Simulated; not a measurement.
# CH3 on Ta(110), hollow start, 2x2 cell: photoemission fingerprints

Wanted: core-level shifts and unfolded surface bands for CH3 on Ta(110), hollow start, 2x2 cell. Spin–orbit coupling is left out of the bands throughout.

Program: an electronic-structure code. Level of theory: DFT, PBE, plane-wave PAW, default files, scalar-relativistic. Results are calculated unless marked as measured.

**1. The starting structure**

The cell holds 4 atoms: 4 Ta. Its edges and angles: a = 3.310 Å, b = 2.867 Å, c = 22.022 Å, α = 90.0°, β = 90.0°, γ = 54.7°. It derives from Ta. Vacuum lies along c.

**2. The clean face**

The clean face is the reference for what the added atoms change.

input.yaml

```yaml
crystal:
  lattice:
    - [3.31, 0.0, 0.0]
    - [1.655, 2.3405234457, 0.0]
    - [0.0, 0.0, 22.0215703372]
  atoms:
    - { symbol: Ta, position: [0.0, 0.0, 0.659424833] }
    - { symbol: Ta, position: [0.5, 0.0, 0.553141611] }
    - { symbol: Ta, position: [0.0, 0.0, 0.446858389] }
    - { symbol: Ta, position: [0.5, 0.0, 0.340575167] }
kpoints:
  mp_grid: { grid: [16, 16, 1] }
scf:
  occupations: { method: fermi_dirac, width: 0.05 }
  n_extra_bands: 12
hamiltonian:
  xc: pbe
  pseudopotentials: { kind: paw }
output:
  forces: true
  write_potential: true
  volumetric_format: []
  dos:
    projected: true
    de: 0.05
    e_range: [-30, 12]
    method: { smearing: { sigma: 0.1, scheme: gaussian } }
efield:
  axis: 3
  dipole_correction: true
relax:
  f_tol: 0.03
  max_steps: 50
  constraints: [{ sites: [2, 3] }]
```

Run with:

```sh
dft run input.yaml --threads 8 --pin off --max-ram 20480MiB --backend cpu --events-out ev --progress --plain --runs-dir out
```

Numbers of over 12 decimals in the logs are rounded to 6 here.

What it wrote:

```text
scf.n_extra_bands = 12 over 26 filled bands (N_el = 52.0): the run solves 38 bands
Engine: dft, x86_64-unknown-linux-gnu
Pseudopotentials: kind: paw
Pseudopotential: Ta, paw, valence charge 13, recommended cutoff 420 eV (normal), Ta.paw
Functional definition: PBE
  parameter kappa = 0.804
  parameter beta = 0.066725
  exchange = pbe_x(kappa = kappa, mu = beta*pi^2/3)
  correlation = pbe_c(beta = beta)
Crystal: 4 atoms, lattice volume = 170.604 Å³
Basis set: ecut = 420 eV, 3347 PW (Γ), exchange–correlation on 48×40×300 points (8 copies of the dense FFT grid, shifted against one another)
Bands: 38, of which v1, the nominal top of the filled ones, is band 26 counted from 1 (25 counted from 0)
Symmetry: 4 space group operations
k-points: 73 of 256
Non-local potential: Ta, projectors of the file, l = 0: 3, l = 1: 2, l = 2: 2, l = 3: 1
PAW form: soft (Blöchl's): semilocal exchange-correlation on the pseudo side does not see the compensation charge
PAW one-centre angular grid: Ta, 590 points (default); XC on 64 Gauss nodes
Initial density: superposition of atomic densities (neutral atoms: chi_scale 0, normalization atom), corrected by the library's trained network
Initial wavefunctions: pseudopotential atomic-orbital guess
Functional: x = pbe(κ = 0.804, μ = 0.219515), c = pbe(β = 0.066725)
SCF iter   1: F=—  HF=-39726.741260 eV  |F-HF|=—  |Δ(HF+E_count)|=         —  Δρ=5.89e-3  dr2=1.22e0  ethr=1.77e-3  p=0.000 e·Å  D=1.66e-13 V/Å  ΔV_dip=-0.00 eV  dr2_dipole=2.81e-6  V_vac-E_F(+/−)=5.02/5.02 eV  ⟨swp⟩=6.7  Hψ=12199  notcnv=0  defer=47
efield: sawtooth ramp at fractional position 0.9500 (placed from the atoms, in the widest stretch of the axis that holds none; the zero of the levels goes with the place), width 0.1000; the density the first Hamiltonian is built on has a dipole p = 0.000 e·Å; the dipole correction subtracts the counter field D = 1.66e-13 V/Å, which shifts the + side's vacuum level by -0.00 eV against the − side's; the planar-averaged density in the ramp window peaks in size at 4.4e-5 e/Å³
preconditioner: auto → LDOS  [metal: Δε(μ)=0.021 eV  Ē_g=5.208 eV  σ=0.050 eV  W_gap=0.10  n_scr=14 (ndim 8)  ℏωp=12.7 eV  f_vac=0.489  D(μ)=5.66/eV (n_scr^D=36)  β→1.0]
SCF iter   2: F=—  HF=-39726.702353 eV  |F-HF|=—  |Δ(HF+E_count)|=   3.89e-2  Δρ=1.70e-3  dr2=9.06e-3  ethr=1.77e-3  p=0.000 e·Å  D=5.84e-6 V/Å  ΔV_dip=-0.00 eV  dr2_dipole=1.32e-6  V_vac-E_F(+/−)=4.85/4.85 eV  ⟨swp⟩=1.0  Hψ=3362  notcnv=0  defer=119
SCF iter   3: F=—  HF=-39726.702121 eV  |F-HF|=—  |Δ(HF+E_count)|=   2.32e-4  Δρ=5.26e-4  dr2=2.55e-3  ethr=1.74e-5  p=-0.000 e·Å  D=-3.77e-7 V/Å  ΔV_dip=0.00 eV  dr2_dipole=7.72e-8  V_vac-E_F(+/−)=4.87/4.87 eV  ⟨swp⟩=2.9  Hψ=5469  notcnv=0  defer=279
SCF iter   4: F=—  HF=-39726.702024 eV  |F-HF|=—  |Δ(HF+E_count)|=   9.71e-5  Δρ=1.36e-4  dr2=1.07e-4  ethr=4.90e-6  p=0.000 e·Å  D=2.06e-6 V/Å  ΔV_dip=-0.00 eV  dr2_dipole=4.86e-12  V_vac-E_F(+/−)=4.86/4.86 eV  ⟨swp⟩=2.4  Hψ=3582  notcnv=0  defer=279
iter 5 did not close the SCF: its close was put off for the readings that it lacked (scf_convergence_deferred on its scf_iter line)
SCF iter   5: F=-39726.702034 eV  HF=-39726.702033 eV  |F-HF|=8.39e-7  |Δ(HF+E_count)|=   8.87e-6  Δρ=3.38e-5  dr2=3.20e-6  ethr=2.06e-7  p=0.000 e·Å  D=1.15e-6 V/Å  ΔV_dip=-0.00 eV  dr2_dipole=4.30e-11  V_vac-E_F(+/−)=4.85/4.85 eV  ⟨swp⟩=2.2  Hψ=3361  notcnv=0  defer=279
SCF iter   6: F=-39726.702035 eV  HF=-39726.702035 eV  |F-HF|=1.40e-7  |Δ(HF+E_count)|=   2.24e-6  Δρ=1.28e-5  dr2=6.56e-7  ethr=6.16e-9  p=0.000 e·Å  D=6.26e-7 V/Å  ΔV_dip=-0.00 eV  dr2_dipole=1.79e-11  V_vac-E_F(+/−)=4.85/4.85 eV  ⟨swp⟩=15.2  Hψ=24249  notcnv=0
SCF 1 converged in 6 iterations: F = -39726.702035 eV  dr2 = 6.56e-7
  greatest PAW one-centre occupation: 0.999 electrons in one spin orbital (limit 2), on the Ta atom at site 3 (counted from 0), in its partial waves of l = 0
relax step   1: F+E_penalty+E_count = -39726.70203505 eV  Δ(F+E_penalty+E_count) = +0.000e0 eV  max|allowed force component| = 4.476e-1 eV/Å  Δτ_max = 0.0000 Å  (6 SCF iters, dr2 threshold 2.25e-5 eV, accepted)
Initial density: handed on by an earlier stage of this run
Initial wavefunctions: those handed on with the density
iter 1 solved again at ethr=2.35e-3 eV; its pass at ethr=3.10e-3 eV (dr2=1.22e0 eV) is discarded
SCF iter   1: F=—  HF=-39726.781908 eV  |F-HF|=—  |Δ(HF+E_count)|=         —  Δρ=1.08e-2  dr2=1.17e0  ethr=2.35e-3  p=0.000 e·Å  D=4.40e-7 V/Å  ΔV_dip=-0.00 eV  dr2_dipole=4.43e-3  V_vac-E_F(+/−)=4.89/4.89 eV  ⟨swp⟩=1.0  Hψ=10552  notcnv=0  defer=236
efield: sawtooth ramp at fractional position 0.9500 (handed on by an earlier solve), width 0.1000; the density the first Hamiltonian is built on has a dipole p = 0.000 e·Å; the dipole correction subtracts the counter field D = 4.40e-7 V/Å, which shifts the + side's vacuum level by -0.00 eV against the − side's; the planar-averaged density in the ramp window peaks in size at 1.8e-5 e/Å³
preconditioner: auto → LDOS  [metal: Δε(μ)=0.003 eV  Ē_g=5.351 eV  σ=0.050 eV  W_gap=0.02  n_scr=14 (ndim 8)  ℏωp=12.7 eV  f_vac=0.497  D(μ)=5.15/eV (n_scr^D=20)  β→1.0]
SCF iter   2: F=—  HF=-39726.719535 eV  |F-HF|=—  |Δ(HF+E_count)|=   6.24e-2  Δρ=6.41e-3  dr2=3.17e-1  ethr=2.25e-3  p=0.015 e·Å  D=1.55e-2 V/Å  ΔV_dip=-0.34 eV  dr2_dipole=1.94e-3  V_vac-E_F(+/−)=4.50/4.84 eV  ⟨swp⟩=2.9  Hψ=4149  notcnv=0  defer=236
SCF iter   3: F=—  HF=-39726.683832 eV  |F-HF|=—  |Δ(HF+E_count)|=   3.57e-2  Δρ=1.89e-3  dr2=2.57e-2  ethr=6.10e-4  p=0.007 e·Å  D=6.93e-3 V/Å  ΔV_dip=-0.15 eV  dr2_dipole=1.18e-3  V_vac-E_F(+/−)=4.71/4.86 eV  ⟨swp⟩=3.2  Hψ=5026  notcnv=0  defer=265
SCF iter   4: F=—  HF=-39726.680059 eV  |F-HF|=—  |Δ(HF+E_count)|=   3.77e-3  Δρ=4.25e-4  dr2=6.83e-4  ethr=4.94e-5  p=0.007 e·Å  D=7.51e-3 V/Å  ΔV_dip=-0.17 eV  dr2_dipole=3.01e-5  V_vac-E_F(+/−)=4.70/4.86 eV  ⟨swp⟩=2.7  Hψ=4707  notcnv=0  defer=268
SCF iter   5: F=—  HF=-39726.680083 eV  |F-HF|=—  |Δ(HF+E_count)|=   2.44e-5  Δρ=1.24e-4  dr2=8.34e-5  ethr=1.31e-6  p=0.007 e·Å  D=7.48e-3 V/Å  ΔV_dip=-0.16 eV  dr2_dipole=1.08e-5  V_vac-E_F(+/−)=4.70/4.86 eV  ⟨swp⟩=2.2  Hψ=3340  notcnv=0  defer=268
SCF iter   6: F=—  HF=-39726.680099 eV  |F-HF|=—  |Δ(HF+E_count)|=   1.58e-5  Δρ=3.85e-5  dr2=1.88e-5  ethr=2.41e-8  p=0.007 e·Å  D=7.30e-3 V/Å  ΔV_dip=-0.16 eV  dr2_dipole=6.77e-6  V_vac-E_F(+/−)=4.70/4.86 eV  ⟨swp⟩=19.3  Hψ=25526  notcnv=0
SCF iter   7: F=-39726.680101 eV  HF=-39726.680102 eV  |F-HF|=9.11e-7  |Δ(HF+E_count)|=   2.76e-6  Δρ=1.30e-5  dr2=1.50e-6  ethr=2.41e-8  p=0.007 e·Å  D=7.23e-3 V/Å  ΔV_dip=-0.16 eV  dr2_dipole=4.41e-8  V_vac-E_F(+/−)=4.70/4.86 eV  ⟨swp⟩=12.6  Hψ=20716  notcnv=0
SCF 2 converged in 7 iterations: F = -39726.680101 eV  dr2 = 1.50e-6
  greatest PAW one-centre occupation: 1.000 electrons in one spin orbital (limit 2), on the Ta atom at site 0 (counted from 0), in its partial waves of l = 0
relax step   2: F+E_penalty+E_count = -39726.68010080 eV  Δ(F+E_penalty+E_count) = +2.193e-2 eV  max|allowed force component| = 8.236e-1 eV/Å  Δτ_max = 0.1931 Å  (7 SCF iters, dr2 threshold 1.25e-5 eV, rejected (line search))
iter 1 solved again at ethr=7.51e-4 eV; its pass at ethr=3.10e-3 eV (dr2=3.90e-1 eV) is discarded
SCF iter   1: F=—  HF=-39726.755646 eV  |F-HF|=—  |Δ(HF+E_count)|=         —  Δρ=5.79e-3  dr2=3.75e-1  ethr=7.51e-4  p=0.007 e·Å  D=7.23e-3 V/Å  ΔV_dip=-0.16 eV  dr2_dipole=4.91e-4  V_vac-E_F(+/−)=4.68/4.84 eV  ⟨swp⟩=1.2  Hψ=9241  notcnv=0  defer=265
efield: sawtooth ramp at fractional position 0.9500 (handed on by an earlier solve), width 0.1000; the density the first Hamiltonian is built on has a dipole p = 0.007 e·Å; the dipole correction subtracts the counter field D = 7.23e-3 V/Å, which shifts the + side's vacuum level by -0.16 eV against the − side's; the planar-averaged density in the ramp window peaks in size at 9.4e-6 e/Å³
preconditioner: auto → LDOS  [metal: Δε(μ)=0.025 eV  Ē_g=5.245 eV  σ=0.050 eV  W_gap=0.12  n_scr=14 (ndim 8)  ℏωp=12.7 eV  f_vac=0.493  D(μ)=5.25/eV (n_scr^D=28)  β→1.0]
SCF iter   2: F=—  HF=-39726.734568 eV  |F-HF|=—  |Δ(HF+E_count)|=   2.11e-2  Δρ=3.31e-3  dr2=7.10e-2  ethr=7.21e-4  p=-0.003 e·Å  D=-2.66e-3 V/Å  ΔV_dip=0.06 eV  dr2_dipole=9.61e-3  V_vac-E_F(+/−)=4.92/4.86 eV  ⟨swp⟩=2.8  Hψ=3966  notcnv=0  defer=266
SCF iter   3: F=—  HF=-39726.725573 eV  |F-HF|=—  |Δ(HF+E_count)|=   9.00e-3  Δρ=1.04e-3  dr2=8.95e-3  ethr=1.37e-4  p=0.003 e·Å  D=3.09e-3 V/Å  ΔV_dip=-0.07 eV  dr2_dipole=6.76e-4  V_vac-E_F(+/−)=4.79/4.86 eV  ⟨swp⟩=2.5  Hψ=4672  notcnv=0  defer=270
SCF iter   4: F=—  HF=-39726.724448 eV  |F-HF|=—  |Δ(HF+E_count)|=   1.12e-3  Δρ=2.44e-4  dr2=4.43e-4  ethr=1.72e-5  p=0.003 e·Å  D=2.69e-3 V/Å  ΔV_dip=-0.06 eV  dr2_dipole=9.94e-5  V_vac-E_F(+/−)=4.80/4.86 eV  ⟨swp⟩=2.1  Hψ=3340  notcnv=0  defer=270
SCF iter   5: F=—  HF=-39726.724446 eV  |F-HF|=—  |Δ(HF+E_count)|=   1.71e-6  Δρ=8.28e-5  dr2=4.48e-5  ethr=8.52e-7  p=0.003 e·Å  D=2.77e-3 V/Å  ΔV_dip=-0.06 eV  dr2_dipole=2.73e-6  V_vac-E_F(+/−)=4.80/4.86 eV  ⟨swp⟩=2.0  Hψ=3333  notcnv=0  defer=270
SCF iter   6: F=—  HF=-39726.724334 eV  |F-HF|=—  |Δ(HF+E_count)|=   1.13e-4  Δρ=1.98e-5  dr2=1.98e-6  ethr=8.62e-8  p=0.003 e·Å  D=2.92e-3 V/Å  ΔV_dip=-0.06 eV  dr2_dipole=5.16e-7  V_vac-E_F(+/−)=4.80/4.86 eV  ⟨swp⟩=2.0  Hψ=3535  notcnv=0  defer=270
SCF iter   7: F=—  HF=-39726.724334 eV  |F-HF|=—  |Δ(HF+E_count)|=   3.79e-7  Δρ=5.95e-6  dr2=1.71e-7  ethr=3.81e-9  p=0.003 e·Å  D=2.96e-3 V/Å  ΔV_dip=-0.07 eV  dr2_dipole=7.13e-9  V_vac-E_F(+/−)=4.80/4.86 eV  ⟨swp⟩=2.5  Hψ=4368  notcnv=0  defer=270
SCF iter   8: F=-39726.724334 eV  HF=-39726.724334 eV  |F-HF|=2.18e-9  |Δ(HF+E_count)|=   8.52e-8  Δρ=1.67e-6  dr2=1.81e-8  ethr=1.92e-10  p=0.003 e·Å  D=3.00e-3 V/Å  ΔV_dip=-0.07 eV  dr2_dipole=1.96e-11  V_vac-E_F(+/−)=4.79/4.86 eV  ⟨swp⟩=16.5  Hψ=21438  notcnv=0
SCF 3 converged in 8 iterations: F = -39726.724334 eV  dr2 = 1.81e-8
relax step   3: F+E_penalty+E_count = -39726.72433416 eV  Δ(F+E_penalty+E_count) = -2.230e-2 eV  max|allowed force component| = 2.027e-2 eV/Å  Δτ_max = 0.0955 Å  (8 SCF iters, accepted)
NSCF: frozen V_eff on 73 k-points
the band table was solved once a step of the walk had ended and its energy, with any forces and stress, was formed, with the checks that follow a solve (13874 applications of the Hamiltonian). They found nothing against the state; the energy, forces and stress were not computed again (output.eigenvalues in the input reference)
WARN: The output density's exchange-correlation potential varies sharply where the density is thin. Do not read a vacuum level from v_tot or v_xc, or from such a field of the output density. On a cell that repeats whose density bears no net charge and no dipole along the vacuum's axis use v_es (v_loc + v_h of the components); under efield.dipole_correction with no amplitude use v_es + v_field, which holds any externa [...]
SCF converged after 8 iterations
Free energy (F): -39726.724334 eV
Harris-Foulkes:  -39726.724334 eV  (|F-HF|=2.18e-9)
Internal energy: -39726.681452 eV  (E = F + TS)
E sigma→0 (E₀):  -39726.702893 eV
Entropy (-TS):   -0.042882 eV (-10.721 meV/atom)
Fermi energy:    5.290179 eV
Dipole field:    D = 0.002992 V/Å  (p = 0.002821 e·Å, saw-weighted, corrected)
Work function:   Φ+ = 4.7948 eV   Φ− = 4.8607 eV
Levels:          The Fermi level and band energies are counted from a zero that moves with the ramp; work functions are not
--- Per-component energies (eV) ---
  E_band       = -1113.534411
  E_kinetic    = 1457.861147
  E_local      = -42247.429197  (includes V_loc(G=0)·N_el)
  E_nonlocal   = 59.619798
  E_hartree    = 20439.309981
  E_xc         = -870.177074
  E_vxc        = -811.295176  (∫ρ·V_xc dr)
  E_paw        = -33585.911834  (= ΣΔE_a)
  E_vpaw       = -450.894263  (= ΣTr[D̂ρ^β])
  E_aug_tail   = 0.000572  (compensation charges beyond the density's cutoff)
  E_efield     = 0.000004  (sawtooth field / dipole correction)
  E_vefield    = 0.003661  (∫n·V_field dr)
  E_ewald      = 15020.045151
  E_smearing   = -0.042882  (= −TS)
  E_closure    = 0.000000  (closes the sum)
  Σ components = -39726.724334   (vs F -39726.724334, Δ=0.00e0)
--- Forces (eV/Å), atoms counted from 1 ---
  atom   1  Ta     0.00000000     0.00000000     0.02027337
  atom   2  Ta     0.00000000    -0.00000000    -0.01148231
  atom   3  Ta     0.00000000    -0.00000000    -0.46748620
  atom   4  Ta     0.00000000     0.00000000     0.45872237
  max |Σ_I F_I| component: 2.72e-5 eV/Å
--- Band table (eV; the first three rows and the last of 73) ---
  k-point 0: bands = [... 22 lower, 4.7882, 5.0032, 5.1144, 5.6802, 5.7221, 5.8677, 6.3114, 6.5660, ... 8 higher]
  k-point 1: bands = [... 22 lower, 4.7965, 5.1463, 5.1564, 5.6066, 5.8198, 5.8825, 6.2195, 6.2712, ... 8 higher]
  k-point 2: bands = [... 22 lower, 4.8581, 5.0399, 5.3916, 5.5289, 5.6027, 5.9124, 6.0532, 6.3325, ... 8 higher]
  k-point 72: bands = [... 22 lower, 4.0229, 4.4821, 4.5083, 4.6812, 5.4757, 5.5239, 5.7528, 7.5447, ... 8 higher]
--- Relaxed structure (3 steps of the walk, 2 accepted, 0 SCFs on fresh bases) ---
  F+E_penalty+E_count = -39726.72433416 eV   max|allowed force component| = 2.027e-2 eV/Å
  atoms:
    - { symbol: Ta, position: [1.132793548421363e-18, -2.265587096842726e-18, 0.655087] }
    - { symbol: Ta, position: [0.5, 0, 0.553215] }
    - { symbol: Ta, position: [0.0, 0.0, 0.446858389] }
    - { symbol: Ta, position: [0.5, 0.0, 0.340575167] }
```

The job ended after 5.8 s (8 threads of AMD EPYC 9B45 (Zen 5), shared host; peak memory 0.94 GiB; 38 s of CPU time).

The steps of the relaxation:

```
step  energy less that of the first step (eV)  largest force component (eV/Å)
   1                                   0.0000                          0.4476
   2                                   0.0219                          0.8236
   3                                  -0.0223                          0.0203
```

Relaxation step 2 was tried and not accepted.

Forces are held to the 4 operations that the run works with; a distortion that breaks them can't arise in this run.

The atoms that moved most (Å):

```
atom     dx     dy      dz  length
 Ta1  0.000  0.000  -0.096   0.096
```

Final coordinates:

```xyz
4
Lattice="3.3100 0.0000 0.0000 1.6550 2.3405 0.0000 0.0000 0.0000 22.0216" Properties=species:S:1:pos:R:3
Ta    0.0000    0.0000   14.4260
Ta    1.6550    0.0000   12.1827
Ta    0.0000    0.0000    9.8405
Ta    1.6550    0.0000    7.5000
```

This step gave:

```
free energy                                    : -39726.7243 eV
energy at zero smearing                        : -39726.7029 eV
smearing term TS                               : 0.04288 eV
Fermi energy                                   : 5.290 eV
symmetry operations                            : 4
zero of energy                                 : Fermi level
share of occupied states in no projected shell : 0.018 of the occupied states in the window
DOS at the Fermi level                         : 5.109 states/eV/cell
work function, upper face                      : 4.795 eV
work function, lower face                      : 4.861 eV
```

The DOS has structure finer than the step of the table below, so its rows give means over 0.5 eV, whole bins alone (the curve runs from -9.18 to 3.83 eV). Peaks (eV: height): total -2.88: 4.94, -1.48: 7.95, -0.28: 7.33, 2.62: 4.95; Ta 5d -2.88: 4.14, -1.48: 7.65, -0.28: 6.18, 2.62: 4.46; Ta 6s -4.88: 0.797, -4.17: 1.16, -3.67: 1.05, -0.17: 0.751; Ta 6p* -0.17: 0.434, 1.23: 0.423, 2.12: 0.271, 2.73: 0.272.

* holds the states left over by the projection beside any projected weight of its own. Table of DOS by E, zero at the Fermi level; means over each step; values in states/eV/cell:

```
E (eV)   total    Ta 5d   Ta 6s   Ta 6p*
  -8.0  4.1e-5        0  4.1e-5        0
  -7.5  0.0967   4.2e-4  0.0952  0.00107
  -7.0   0.215  0.00210   0.209  0.00385
  -6.5   0.290  0.00927   0.273  0.00733
  -6.0   0.478   0.0303   0.434   0.0137
  -5.5   0.525   0.0515   0.456   0.0175
  -5.0   0.811    0.158   0.626   0.0267
  -4.5    1.21    0.436   0.738   0.0341
  -4.0    2.34     1.38   0.906   0.0478
  -3.5    3.00     2.09   0.848   0.0623
  -3.0    4.10     3.33   0.677   0.0865
  -2.5    2.88     2.51   0.304   0.0679
  -2.0    1.85     1.71  0.0906   0.0454
  -1.5    5.99     5.73   0.123    0.136
  -1.0    6.52     6.03   0.284    0.205
  -0.5    6.51     5.62   0.595    0.298
   0.0    5.61     4.72   0.538    0.352
   0.5    3.43     2.78   0.302    0.347
   1.0    2.68     2.12   0.191    0.378
   1.5    2.73     2.35   0.169    0.208
   2.0    3.21     2.83   0.174    0.213
   2.5    3.96     3.53   0.195    0.236
   3.0    4.38     3.98   0.166    0.231
   3.5    4.66     4.32   0.124    0.214
```

The planar mean, electrostatic potential oscillates, so the rows of the table below give means over windows of 1 Å about each position, cut where the curve ends. Its maxima inside the range that stand out by 2 % of the span (Å: eV): 8.7: -1.26, 11.0: -1.24, 13.4: -2.26. Its minima: 7.5: -19.7, 9.8: -19.5, 12.2: -19.5, 14.4: -19.6.

From the Fermi level. Table of planar mean, electrostatic potential by z; means over each step:

```
z (Å)  planar mean, electrostatic potential (eV)
    0                                       4.84
    1                                       4.86
    2                                       4.86
    3                                       4.86
    4                                       4.83
    5                                       4.58
    6                                       2.14
    7                                      -11.7
    8                                      -11.5
    9                                      -5.89
   10                                      -15.8
   11                                      -3.65
   12                                      -15.6
   13                                      -6.60
   14                                      -12.8
   15                                      -10.4
   16                                       2.50
   17                                       4.56
   18                                       4.77
   19                                       4.79
   20                                       4.79
   21                                       4.80
```

Recipe: projected DOS times atomic cross section and asymmetry factor (unpolarised light, 90° from the beam), occupied states only, Fermi edge at 20 K, a Lorentzian width of 0.05 eV growing by 0.08 eV per eV of binding energy, and a resolution of 0.2 eV. Each atom is damped by exp[−depth/(λ cos θ)], θ = 75° from the normal, λ from the universal curve. The files freeze Ta 4f, so the spectra stop above those lines. Curves are cut 10 eV under the photon energy, above any shell that the free atom's threshold puts out of reach, or at the lower edge of the window: 9.2 eV at 21.2 eV, 9.2 eV at 40.8 eV, 9.2 eV at 150 eV, 9.2 eV at 1486.7 eV and 9.2 eV at 9251.7 eV. Matrix elements of the solid and inelastic losses aren't modelled, nor non-dipole terms, which matter above 3 keV.

How the area divides among the shells (%):

```
shell  21.2 eV  40.8 eV  150 eV  1486.7 eV  9251.7 eV
Ta 6s      0.1      0.2    12.6        4.3       17.7
Ta 5d     99.7     99.7    86.9       95.4       81.4
```

Cross sections used, in Mb an electron:

```
shell  21.2 eV  40.8 eV  150 eV  1486.7 eV  9251.7 eV
Ta 6s    0.025    0.013  0.0056     2.3e-4     8.5e-6
Ta 5d      5.2      1.4  0.0093     0.0012     1.0e-5
```

At the Fermi level the DOS is 5.11 states/eV a cell, and on the broadened curves Ta 5d holds 84 % of the total there.

[end of part 1 of 4]

[Logs are printed without paths, hosts, clocks, repeated set-up lines and the standing remarks that a program may print on its own settings, such as how far it seeks lower states.]

[Hosts, paths, dates, database ids (printed as entryN), source tags and the programs' standing remarks are cut or masked in the printed files.]

[Maps of the electrostatic potential energy from the program leave out the sawtooth potential of an applied field or a dipole correction, so their vacuum need not be flat; work functions include it.]
